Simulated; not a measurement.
## Stack of 1T-SnS2 under 1T-HfS2, upper layer turned by 180° in a perpendicular field

Aim: how the stack of 1T-SnS2 under 1T-HfS2, upper layer turned by 180° screens a field along its normal, and what the field does to its bands. A positive field points along +c.

Method: plane-wave DFT, PBE-D3(BJ), built-in PAW.

## (1) The starting structure

The cell holds 6 atoms: 4 S, 1 Sn and 1 Hf. Cell: a = 3.670 Å, b = 3.670 Å, c = 47.027 Å, α = 90.0°, β = 90.0°, γ = 120.0°. Regions: layer 1: 1T-SnS2, 3 atoms (2 S and 1 Sn); layer 2: 1T-HfS2, 3 atoms (2 S and 1 Hf). Vacuum lies along c.

## (2) Relaxing the slab

The starting cell is a guess, so the in-plane lattice and the atoms are relaxed first, with the slab cut off from its images along the normal.

input.yaml

```yaml
crystal:
  lattice:
    - [3.67, 0.0, 0.0]
    - [-1.835, 3.1783132319, 0.0]
    - [0.0, 0.0, 47.0273260323]
  atoms:
    - { symbol: S, position: [0.6666666667, 0.3333333333, 0.414652536] }
    - { symbol: Sn, position: [0.0, 0.0, 0.433951601] }
    - { symbol: S, position: [0.3333333333, 0.6666666667, 0.4532506659] }
    - { symbol: S, position: [0.6666666667, 0.3333333333, 0.5170433638] }
    - { symbol: Hf, position: [0.3333333333, 0.6666666667, 0.5511954139] }
    - { symbol: S, position: [0.0, 0.0, 0.585347464] }
  periodic: [true, true, false]
kpoints:
  mp_grid: { grid: [12, 12, 1] }
hamiltonian:
  xc: pbe
  dispersion: d3bj
scf:
  occupations: { method: fermi_dirac, width: 0.05 }
  convergence: { dr2_threshold: 1.0e-09 }
relax:
  f_tol: 0.004
  max_steps: 90
  cell: {}
output:
  write_potential: true
  write_density: true
  volumetric_format: npy
```

Launch:

```
dft run input.yaml --threads 4 --pin off --max-ram 8192MiB --backend cpu --events-out ev --progress --plain --runs-dir out
```

Numbers of over 12 decimals in the logs are rounded to 6 here.

Output:

```text
Warning: relax.cell: scf.convergence.dr2_threshold = 1e-9 eV is looser than the 1.84624198955e-10 eV advised for a relaxation that steers and ends on the stress (1e-10 eV for each atom of the cell: 6, times the square of relax.cell.stress_2d_tol = 0.05 N/m over 18.0 Å (the atoms' height at the walk's start and 5 Å past either face), 2.774e-2 GPa, over a crystal's default 0.05). What an SCF threshold leaves in a stress goes as its square root, and in the free energy as the threshold itself, and one threshold admits the most on a small cell: [figures from the program's tests cut] Set scf.convergence.dr2_threshold to 1.84624198955e-10 eV or tighter. [rest of the remark cut]
Engine: dft, x86_64-unknown-linux-gnu
Pseudopotentials: kind: paw
Pseudopotential: S, paw, valence charge 6, recommended cutoff 420 eV (normal), S.paw
Pseudopotential: Sn, paw, valence charge 14, recommended cutoff 420 eV (normal), Sn.paw
Pseudopotential: Hf, paw, valence charge 26, recommended cutoff 420 eV (normal), Hf.paw
Functional definition: PBE
  parameter kappa = 0.804
  parameter beta = 0.066725
  exchange = pbe_x(kappa = kappa, mu = beta*pi^2/3)
  correlation = pbe_c(beta = beta)
Crystal: 6 atoms, lattice volume = 548.546 Å³
Basis set: ecut = 420 eV, 10669 PW (Γ), exchange–correlation on 50×50×640 points (8 copies of the dense FFT grid, shifted against one another)
Bands: 39, of which v1, the nominal top of the filled ones, is band 32 counted from 1 (31 counted from 0)
Symmetry: 6 space group operations
Space group: P3m1 (ITA 156), of the structure as read, at distance tolerance 8.2e-5 Å
k-points: 19 of 144 (time reversal used)
Non-local potential: S, projectors of the file, l = 0: 2, l = 1: 2, l = 2: 2
Non-local potential: Sn, projectors of the file, l = 0: 2, l = 1: 2, l = 2: 2, l = 3: 2
Non-local potential: Hf, projectors of the file, l = 0: 3, l = 1: 2, l = 2: 2, l = 3: 3
PAW form: soft (Blöchl's): semilocal exchange-correlation on the pseudo side does not see the compensation charge
PAW one-centre angular grid: S, 110 points (default); XC on 64 Gauss nodes
PAW one-centre angular grid: Sn, 590 points (default); XC on 64 Gauss nodes
PAW one-centre angular grid: Hf, 590 points (default); XC on 64 Gauss nodes
Initial density: superposition of atomic densities (neutral atoms: chi_scale 0, normalization atom), corrected by the library's trained network
Initial wavefunctions: pseudopotential atomic-orbital guess
Functional: x = pbe(κ = 0.804, μ = 0.219515), c = pbe(β = 0.066725)
SCF iter   1: F=—  HF=-25357.119535 eV  |F-HF|=—  |Δ(HF+E_count)|=         —  Δρ=1.80e-3  dr2=5.50e-2  ethr=1.77e-3  ⟨swp⟩=18.9  Hψ=6011  notcnv=0  defer=5
preconditioner: auto → Resta (q_TF=auto, 1.907 Å⁻¹)  ε∞=1.7  [insulator: Δε(μ)=0.879 eV  Ē_g=13.738 eV  σ=0.050 eV  W_gap=1.00  n_scr=28 (ndim 8)  ℏωp=11.9 eV  f_vac=0.752  D(μ)=0.00/eV (n_scr^D=0)  ε∞_Penn≈1.7  vacuum switching on, ρ_ref=1.4e-2 e/Å³]
SCF iter   2: F=—  HF=-25357.106574 eV  |F-HF|=—  |Δ(HF+E_count)|=   1.30e-2  Δρ=1.05e-3  dr2=3.20e-2  ethr=8.60e-5  ⟨swp⟩=3.6  Hψ=1830  notcnv=0  defer=35
SCF iter   3: F=—  HF=-25357.105679 eV  |F-HF|=—  |Δ(HF+E_count)|=   8.95e-4  Δρ=7.43e-4  dr2=2.60e-2  ethr=4.99e-5  ⟨swp⟩=3.1  Hψ=1178  notcnv=0  defer=35
SCF iter   4: F=—  HF=-25357.103333 eV  |F-HF|=—  |Δ(HF+E_count)|=   2.35e-3  Δρ=3.26e-4  dr2=1.70e-3  ethr=4.06e-5  ⟨swp⟩=2.1  Hψ=1026  notcnv=0  defer=36
SCF iter   5: F=—  HF=-25357.103361 eV  |F-HF|=—  |Δ(HF+E_count)|=   2.83e-5  Δρ=1.55e-4  dr2=1.66e-4  ethr=2.65e-6  ⟨swp⟩=3.1  Hψ=1264  notcnv=0  defer=35
SCF iter   6: F=—  HF=-25357.103500 eV  |F-HF|=—  |Δ(HF+E_count)|=   1.39e-4  Δρ=5.23e-5  dr2=1.48e-5  ethr=2.59e-7  ⟨swp⟩=3.0  Hψ=1442  notcnv=0  defer=35
SCF iter   7: F=—  HF=-25357.103495 eV  |F-HF|=—  |Δ(HF+E_count)|=   5.33e-6  Δρ=2.38e-5  dr2=6.43e-6  ethr=2.32e-8  ⟨swp⟩=2.9  Hψ=1550  notcnv=0  defer=35
SCF iter   8: F=—  HF=-25357.103494 eV  |F-HF|=—  |Δ(HF+E_count)|=   8.54e-7  Δρ=7.73e-6  dr2=5.57e-7  ethr=1.00e-8  ⟨swp⟩=3.6  Hψ=1487  notcnv=0  defer=35
SCF iter   9: F=—  HF=-25357.103560 eV  |F-HF|=—  |Δ(HF+E_count)|=   6.57e-5  Δρ=3.07e-6  dr2=4.10e-8  ethr=8.70e-10  ⟨swp⟩=3.1  Hψ=1709  notcnv=0  defer=35
SCF iter  10: F=—  HF=-25357.103560 eV  |F-HF|=—  |Δ(HF+E_count)|=   5.81e-8  Δρ=1.16e-6  dr2=4.30e-9  ethr=6.41e-11  ⟨swp⟩=3.1  Hψ=1532  notcnv=0  defer=35
SCF iter  11: F=-25357.103560 eV  HF=-25357.103560 eV  |F-HF|=4.41e-9  |Δ(HF+E_count)|=   2.77e-8  Δρ=3.50e-7  dr2=3.93e-10  ethr=1.56e-12  ⟨swp⟩=13.1  Hψ=6576  notcnv=0
SCF 1 converged in 11 iterations: F = -25357.103560 eV  dr2 = 3.93e-10
  greatest PAW one-centre occupation: 0.999 electrons in one spin orbital (limit 2), on the Hf atom at site 4 (counted from 0), in its partial waves of l = 0
relax step   1: F+E_penalty+E_count = -25357.10355970 eV  Δ(F+E_penalty+E_count) = +0.000e0 eV  max|allowed force component| = 6.570e0 eV/Å  Δτ_max = 0.0000 Å  P = +22.414 N/m  Ω = 548.546 Å³  fix = [c, alpha, beta]  reactions: c +0.000 N/m  (11 SCF iters, accepted)
Crystal: 6 atoms, lattice volume = 556.271 Å³
Basis set: ecut = 420 eV, 10921 PW (Γ), exchange–correlation on 50×50×640 points (8 copies of the dense FFT grid, shifted against one another)
Initial density: handed on by an earlier stage of this run
Initial wavefunctions: those handed on with the density
iter 1 solved again at ethr=3.50e-4 eV; its pass at ethr=3.10e-3 eV (dr2=2.24e-1 eV) is discarded
SCF iter   1: F=—  HF=-25359.635356 eV  |F-HF|=—  |Δ(HF+E_count)|=         —  Δρ=4.63e-3  dr2=2.19e-1  ethr=3.50e-4  ⟨swp⟩=3.0  Hψ=5909  notcnv=0  defer=2
preconditioner: auto → Resta (q_TF=auto, 1.903 Å⁻¹)  ε∞=1.8  [insulator: Δε(μ)=0.817 eV  Ē_g=13.503 eV  σ=0.050 eV  W_gap=1.00  n_scr=28 (ndim 8)  ℏωp=11.8 eV  f_vac=0.751  D(μ)=0.00/eV (n_scr^D=0)  ε∞_Penn≈1.8  vacuum switching on, ρ_ref=1.3e-2 e/Å³]
SCF iter   2: F=—  HF=-25359.588457 eV  |F-HF|=—  |Δ(HF+E_count)|=   4.69e-2  Δρ=2.11e-3  dr2=3.08e-2  ethr=3.42e-4  ⟨swp⟩=5.1  Hψ=1663  notcnv=0  defer=8
SCF iter   3: F=—  HF=-25359.585785 eV  |F-HF|=—  |Δ(HF+E_count)|=   2.67e-3  Δρ=1.26e-3  dr2=1.63e-2  ethr=4.81e-5  ⟨swp⟩=2.7  Hψ=1282  notcnv=0  defer=35
SCF iter   4: F=—  HF=-25359.584778 eV  |F-HF|=—  |Δ(HF+E_count)|=   1.01e-3  Δρ=7.10e-4  dr2=7.18e-3  ethr=2.55e-5  ⟨swp⟩=2.4  Hψ=1019  notcnv=0  defer=35
SCF iter   5: F=—  HF=-25359.584260 eV  |F-HF|=—  |Δ(HF+E_count)|=   5.18e-4  Δρ=3.61e-4  dr2=7.98e-4  ethr=1.12e-5  ⟨swp⟩=2.4  Hψ=988  notcnv=0  defer=35
[...]
SCF iter  12: F=—  HF=-25360.845302 eV  |F-HF|=—  |Δ(HF+E_count)|=  1.67e-10  Δρ=2.38e-7  dr2=1.22e-9  ethr=6.16e-12  ⟨swp⟩=3.1  Hψ=1474  notcnv=0  defer=29
SCF iter  13: F=-25360.845302 eV  HF=-25360.845302 eV  |F-HF|=1.20e-10  |Δ(HF+E_count)|=    0.00e0  Δρ=1.00e-7  dr2=6.64e-11  ethr=1.56e-12  ⟨swp⟩=11.5  Hψ=5596  notcnv=0
SCF 3 converged in 13 iterations: F = -25360.845302 eV  dr2 = 6.64e-11
relax step   3: F+E_penalty+E_count = -25360.84530210 eV  Δ(F+E_penalty+E_count) = -1.261e0 eV  max|allowed force component| = 2.031e0 eV/Å  Δτ_max = 0.1947 Å  P = +1.272 N/m  Ω = 554.138 Å³  energy of the carried Pulay correction = -5.291e-4 eV  fix = [c, alpha, beta]  reactions: c +0.000 N/m  (13 SCF iters, accepted)
[...]
relax step   4: F+E_penalty+E_count = -25361.23890511 eV  Δ(F+E_penalty+E_count) = -3.936e-1 eV  max|allowed force component| = 2.641e-1 eV/Å  Δτ_max = 0.1942 Å  P = -0.024 N/m  Ω = 543.978 Å³  energy of the carried Pulay correction = +4.362e-4 eV  fix = [c, alpha, beta]  reactions: c -0.000 N/m  (11 SCF iters, accepted)
[...]
relax step   5: F+E_penalty+E_count = -25361.27042068 eV  Δ(F+E_penalty+E_count) = -3.152e-2 eV  max|allowed force component| = 1.301e-1 eV/Å  Δτ_max = 0.1949 Å  P = -0.234 N/m  Ω = 542.631 Å³  energy of the carried Pulay correction = +5.656e-4 eV  fix = [c, alpha, beta]  reactions: c -0.000 N/m  (12 SCF iters, accepted)
[...]
relax step   6: F+E_penalty+E_count = -25361.27288939 eV  Δ(F+E_penalty+E_count) = -2.469e-3 eV  max|allowed force component| = 4.515e-2 eV/Å  Δτ_max = 0.0162 Å  P = -0.060 N/m  Ω = 539.276 Å³  energy of the carried Pulay correction = +8.890e-4 eV  fix = [c, alpha, beta]  reactions: c -0.000 N/m  (10 SCF iters, accepted)
[...]
relax step   7: F+E_penalty+E_count = -25361.27301967 eV  Δ(F+E_penalty+E_count) = -1.303e-4 eV  max|allowed force component| = 7.633e-3 eV/Å  Δτ_max = 0.0070 Å  P = -0.043 N/m  Ω = 539.719 Å³  energy of the carried Pulay correction = +8.462e-4 eV  fix = [c, alpha, beta]  reactions: c -0.000 N/m  (9 SCF iters, accepted)
[...]
relax step   8: F+E_penalty+E_count = -25361.27304136 eV  Δ(F+E_penalty+E_count) = -2.170e-5 eV  max|allowed force component| = 5.758e-4 eV/Å  Δτ_max = 0.0010 Å  P = -0.003 N/m  Ω = 539.574 Å³  energy of the carried Pulay correction = +8.603e-4 eV  fix = [c, alpha, beta]  reactions: c -0.000 N/m  (8 SCF iters, accepted)
Initial wavefunctions: pseudopotential atomic-orbital guess (no wavefunctions were taken with the density)
iter 1 solved again at ethr=2.48e-7 eV; its pass at ethr=3.10e-3 eV (dr2=1.59e-4 eV) is discarded
SCF iter   1: F=—  HF=-25361.272556 eV  |F-HF|=—  |Δ(HF+E_count)|=         —  Δρ=8.01e-6  dr2=4.96e-8  ethr=2.48e-7  ⟨swp⟩=6.3  Hψ=9188  notcnv=0
eigensolver tolerance schedule: the retry pair's looser diagonalisation over-reported the residual by 3193.18 of it (diagonalisation noise at 0.34 of the residual, at the tolerance the schedule requests for it); recorded, not acted on — ethr = c·dr2/N_el stays at c = 1.0e-1
SCF iter   2: F=—  HF=-25361.272593 eV  |F-HF|=—  |Δ(HF+E_count)|=   3.69e-5  Δρ=4.56e-6  dr2=4.30e-8  ethr=7.76e-11  ⟨swp⟩=5.4  Hψ=2805  notcnv=0
SCF iter   3: F=—  HF=-25361.272593 eV  |F-HF|=—  |Δ(HF+E_count)|=   1.12e-8  Δρ=2.41e-6  dr2=1.33e-8  ethr=6.72e-11  ⟨swp⟩=2.3  Hψ=1353  notcnv=0
SCF iter   4: F=—  HF=-25361.272593 eV  |F-HF|=—  |Δ(HF+E_count)|=   1.31e-8  Δρ=1.26e-6  dr2=2.87e-8  ethr=2.08e-11  ⟨swp⟩=3.1  Hψ=1442  notcnv=0
SCF iter   5: F=-25361.272593 eV  HF=-25361.272593 eV  |F-HF|=3.27e-10  |Δ(HF+E_count)|=   1.12e-9  Δρ=4.74e-7  dr2=9.36e-10  ethr=1.56e-12  ⟨swp⟩=15.9  Hψ=7233  notcnv=0
SCF 9 converged in 5 iterations: F = -25361.272593 eV  dr2 = 9.36e-10
relax step   9: F+E_penalty+E_count = -25361.27259255 eV  Δ(F+E_penalty+E_count) = +4.488e-4 eV  max|allowed force component| = 4.923e-4 eV/Å  Δτ_max = 0.0000 Å  P = -0.039 N/m  Ω = 539.574 Å³  fix = [c, alpha, beta]  reactions: c -0.000 N/m  stress off target by 3.87e-2 N/m on what of the cell is left free  SCF on the basis re-selected at this cell (its energy is not comparable with the rows above)  (5 SCF iters)
basis re-selected at this cell: Δ(F+E_penalty+E_count) = +4.488e-4 eV, ΔP = -0.035 N/m vs the last step (what re-selecting the basis moved, of the pressure what is left beyond the Pulay correction that the steps carried, after the strain that the cell walked since its last selection, with what the two solves' SCF thresholds leave and, on support functions, any second-order correction that the steps lacked; it is no m [...]
WARN: The output density's exchange-correlation potential varies sharply where the density is thin. Do not read a vacuum level from v_tot or v_xc, or from such a field of the output density. On a cell that repeats whose density bears no net charge and no dipole along the vacuum's axis use v_es (v_loc + v_h of the components); under efield.dipole_correction with no amplitude use v_es + v_field, which holds any externa [...]
SCF converged after 5 iterations
Free energy (F): -25361.272593 eV
Harris-Foulkes:  -25361.272593 eV  (|F-HF|=3.27e-10)
Internal energy: -25361.272592 eV  (E = F + TS)
E sigma→0 (E₀):  -25361.272592 eV
Entropy (-TS):   -0.000000 eV (-0.000 meV/atom)
Fermi energy:    -5.856772 eV
--- Per-component energies (eV) ---
  E_band       = -1250.418559
  E_kinetic    = 1034.587817
  E_local      = -275753.848181  (includes V_loc(G=0)·N_el)
  E_nonlocal   = -1159.862045
  E_hartree    = 137148.859947
  E_xc         = -1068.646360
  E_vxc        = -709.304219  (∫ρ·V_xc dr)
  E_paw        = -13470.648527  (= ΣΔE_a)
  E_vpaw       = 1040.282866  (= ΣTr[D̂ρ^β])
  E_aug_tail   = 0.000004  (compensation charges beyond the density's cutoff)
  E_ewald      = 127909.941757
  E_disp       = -1.657004  (pairwise vdW)
  E_smearing   = -0.000000  (= −TS)
  E_closure    = 0.000000  (closes the sum)
  Σ components = -25361.272593   (vs F -25361.272593, Δ=0.00e0)
--- Forces (eV/Å), atoms counted from 1 ---
  atom   1  S      0.00000000    -0.00000000    -0.00016384
  atom   2  Sn    -0.00000000     0.00000000     0.00009896
  atom   3  S     -0.00000000     0.00000000     0.00044478
  atom   4  S      0.00000000    -0.00000000     0.00008752
  atom   5  Hf     0.00000000    -0.00000000     0.00002295
  atom   6  S     -0.00000000     0.00000000    -0.00049274
  max |Σ_I F_I| component: 2.37e-6 eV/Å
--- 2D stress c σ (N/m, compression-positive) ---
       -0.038670       0.000000       0.000000
        0.000000      -0.038670       0.000000
        0.000000       0.000000      -0.000000
  P = ½ c Tr σ = -0.0387 N/m
--- Band table (eV; the first three rows and the last of 19) ---
  k-point 0: bands = [... 28 lower, -6.7884, -6.7884, -6.4279, -6.4279, -4.3511, -4.3511, -4.1268, -3.5452, ... 3 higher]
  k-point 1: bands = [... 28 lower, -6.9345, -6.7751, -6.7367, -6.6144, -4.3262, -4.1016, -3.8622, -3.3784, ... 3 higher]
  k-point 2: bands = [... 28 lower, -7.5302, -7.0154, -6.7059, -6.6861, -4.4718, -3.6966, -3.5862, -3.0453, ... 3 higher]
  k-point 18: bands = [... 28 lower, -8.2722, -8.2534, -7.3528, -7.3417, -4.1052, -3.6240, -2.8059, -2.7754, ... 3 higher]
  the weakly bound empty levels are not read free of the cell's end (no_gap_told)
--- Relaxed structure (8 steps of the walk, 8 accepted, 1 SCFs on fresh bases) ---
  F+E_penalty+E_count = -25361.27259255 eV   max|allowed force component| = 4.923e-4 eV/Å   (the final SCF, on the basis selected at the relaxed cell)
  cell:  # Å, volume = 539.5736 Å³
    - [3.639862, 0.0, 0]
    - [-1.819931, 3.152213, 0]
    - [0, 0, 47.0273260323]
  atoms:
    - { symbol: S, position: [0.666667, 0.333333, 0.398057] }
    - { symbol: Sn, position: [0, 0, 0.429787] }
    - { symbol: S, position: [0.333333, 0.666667, 0.461457] }
    - { symbol: S, position: [0.666667, 0.333333, 0.524694] }
    - { symbol: Hf, position: [0.333333, 0.666667, 0.555362] }
    - { symbol: S, position: [0, 0, 0.586084] }
```

The job ended after 4.1 min (4 threads of Intel Xeon at 2.50GHz (Skylake/Cascade Lake), shared host; peak memory 1.1 GiB; 15 min of CPU time).

Relaxation path:

| step | energy less that of the first step (eV) | largest force component (eV/Å) | volume (Å³) |
| --- | --- | --- | --- |
| 1 | 0.0000 | 6.5703 | 548.55 |
| 2 | -2.4807 | 4.1731 | 556.27 |
| 3 | -3.7417 | 2.0310 | 554.14 |
| 4 | -4.1353 | 0.2641 | 543.98 |
| 5 | -4.1669 | 0.1301 | 542.63 |
| 6 | -4.1693 | 0.0452 | 539.28 |
| 7 | -4.1695 | 0.0076 | 539.72 |
| 8 | -4.1695 | 0.0006 | 539.57 |
| 9* | -4.1690 | 0.0005 | 539.57 |

Relaxation steps marked * repeat the geometry before them on a plane-wave basis chosen anew for their cell, so energy and pressure can jump there.

Forces are held to the 6 operations that the run works with; a distortion that breaks them can't arise in this run.

| cell as run | before | after | change |
| --- | --- | --- | --- |
| a (Å) | 3.670 | 3.640 | -0.8 % |
| b (Å) | 3.670 | 3.640 | -0.8 % |

The atoms that moved most (Å, along periodic axes as changes of fractional coordinates times the final cell, across vacuum about the mean position):

| atom | dx | dy | dz | length |
| --- | --- | --- | --- | --- |
| S1 | 0.000 | 0.000 | -0.780 | 0.780 |
| S3 | 0.000 | 0.000 | 0.386 | 0.386 |
| S4 | 0.000 | 0.000 | 0.360 | 0.360 |
| Hf5 | 0.000 | 0.000 | 0.196 | 0.196 |
| Sn2 | 0.000 | 0.000 | -0.196 | 0.196 |
| S6 | 0.000 | 0.000 | 0.035 | 0.035 |

The relaxed structure:

```xyz
6
Lattice="3.6399 0.0000 0.0000 -1.8199 3.1522 0.0000 0.0000 0.0000 47.0273" Properties=species:S:1:pos:R:3
S     1.8199    1.0507   18.7196
Sn    0.0000    0.0000   20.2117
S     0.0000    2.1015   21.7011
S     1.8199    1.0507   24.6749
Hf    0.0000    2.1015   26.1172
S     0.0000    0.0000   27.5620
```

The lattice constant a goes from 3.670 to 3.640 Å.

(Continued in part 2 of 3.)

[Logs are printed without paths, hosts, clocks, repeated set-up lines and the standing remarks that a program may print on its own settings, such as how far it seeks lower states.]

[Hosts, paths, dates, database ids (printed as entryN), source tags and the programs' standing remarks are cut or masked in the printed files.]

[Maps of the electrostatic potential energy from the program leave out the sawtooth potential of an applied field or a dipole correction, so their vacuum need not be flat; planar profiles and work functions include it.]
